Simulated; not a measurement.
Lattice dynamics of (SrO)3(LiCl)1 [001] superlattice, started as rocksalt type. The structure is tetragonal, space group P4/mmm (No. 123). The conventional cell has a = 3.620 Å, b = 3.620 Å, c = 11.161 Å, α = 90.00°, β = 90.00°, γ = 90.00°. Cl has 4 Li at 2.56 Å and 2 Sr at 2.99 Å nearest. Nearest to Li lie 4 Cl at 2.56 Å. Nearest to O lie 5 Sr at 2.56 to 2.58 Å. O has 6 Sr at 2.56 to 2.59 Å nearest. Sr has 5 O at 2.56 to 2.59 Å and 1 Cl at 2.99 Å nearest. Sr has 6 O at 2.56 to 2.58 Å nearest. Farther neighbours and most contacts between anions are not listed. The calculation used DFT PBE, scalar-relativistic, plane waves, PAW, with cutoff 420 eV, 8×8×2 k-mesh, fixed occupations in one of its runs. The space group after relaxation (within 0.01 Å) is P4/mmm. The volume per atom is 18.3 Å³. The gap on the k-mesh is 3.09 eV and the highest optical mode at the zone centre (no LO-TO term) is 350 cm⁻¹. The top of the zone-centre spectrum with the field is 455 cm⁻¹. The lowest optical zone-centre mode is -210 cm⁻¹. The mean high-frequency dielectric constant is 3.54 and the largest Born charge (third of the trace) is -2.38 e. For “imaginary modes at Γ (the only wavevector solved)” the answer is yes. It took 4 runs, 97 s in all on 8 threads of Intel Xeon 6975P-C (Granite Rapids), shared host (the runs of this entry). A zone-centre mode is imaginary (210.3i cm⁻¹), so this structure is not a minimum of the energy. Without the field, the optical modes at Γ span -210 to 350 cm⁻¹ (negative means imaginary). The structure was built from a prototype and need not be the compound's stable phase. The starting cell was built on a prototype and not taken from a measurement, so the phase need not exist. With the macroscopic field of the longitudinal modes the top of the zone-centre spectrum lies at 455 cm⁻¹, against 350 cm⁻¹ without it. These are harmonic frequencies at zero temperature: anharmonic shifts, linewidths and thermal expansion are left out.

Lattice dynamics of (MgSe)1(CuI)3 [001] superlattice, started as zinc blende. It takes space group Pmm2 (No. 25, orthorhombic). Conventional cell: a = 4.213 Å, b = 4.235 Å, c = 11.844 Å, α = 90.00°, β = 90.00°, γ = 90.00°. Nearest to Cu lie 2 Se at 2.37 Å and 2 I at 2.66 Å. Cu has 4 I at 2.54 to 2.61 Å nearest. Nearest to Cu lie 4 I at 2.55 to 2.60 Å. Nearest to I lie 4 Cu at 2.54 to 2.66 Å. Nearest to I lie 4 Cu at 2.55 to 2.61 Å. Nearest to I lie 2 Cu at 2.60 Å and 2 Mg at 2.88 Å. Farther neighbours and most contacts between anions are not listed. The calculation used DFT PBEsol, scalar-relativistic, plane waves, PAW, with cutoff 420 eV, 8×8×2 k-mesh, fixed occupations in one of its runs. The space group after relaxation (within 0.01 Å) is Pmm2. The volume per atom is 26.4 Å³, the gap on the k-mesh is 0.788 eV and the highest optical mode at the zone centre (no LO-TO term) is 344 cm⁻¹. The top of the zone-centre spectrum with the field is 350 cm⁻¹ and the lowest optical zone-centre mode is 23.2 cm⁻¹. The mean high-frequency dielectric constant is 6.73, the mean static dielectric constant is 9.74 and the largest Born charge (third of the trace) is 2.01 e. The imaginary modes at Γ (the only wavevector solved) are none. It took 4 runs, 25 min in all on 8 threads of Intel Xeon 6975P-C (Granite Rapids), shared host (the runs of this entry). The structure is stable against zone-centre distortions, since no mode there is imaginary; other wavevectors were not solved, so zone-boundary instabilities are untested. Without the field, the optical modes at Γ span 23 to 344 cm⁻¹. The structure was built from a prototype and need not be the compound's stable phase. The program's warnings: field response mesh resolution. With the field response the log warns that the k mesh is coarse for the force constants too, so the frequencies may not be converged. In this run the field response is not settled by the k meshes in reach, so its dielectric tensor, Born charges and longitudinal modes are rough. The program warns that the Raman tensors are not converged in the k mesh, so the intensities are rough. Spin-orbit coupling is left out, which can matter for the heavy elements here. The starting cell was built on a prototype and not taken from a measurement, so the phase need not exist. Averaged over orientations, the strongest Raman line at 532 nm and 300 K is at 109 cm⁻¹, among the modes without the field; their longitudinal partners can be Raman active too. The tensors are the static, non-resonant ones, while 532 nm light (2.33 eV) lies above the computed gap. These are harmonic frequencies at zero temperature: anharmonic shifts, linewidths and thermal expansion are left out.

```xyz
8
Lattice="2.9949 2.9949 0.0000 -2.9789 2.9789 0.0000 0.0000 0.0000 11.8440" Properties=species:S:1:pos:R:3 pbc="T T T"
Cu    0.0080    2.9869    2.7765
Cu    0.0000    0.0000    5.8164
Cu    0.0080    2.9869    8.7663
I    -1.4895    1.4895    4.3899
I     1.4974    1.4974    7.3347
I    -1.4895    1.4895   10.2832
Mg    0.0000    0.0000    0.4016
Se    1.4974    1.4974    1.6853
```

[Logs are printed without paths, hosts, clocks, repeated set-up lines and the standing remarks that a program may print on its own settings, such as how far it seeks lower states.]

[Hosts, paths, dates, database ids (printed as entryN), source tags and the programs' standing remarks are cut or masked in the printed files.]
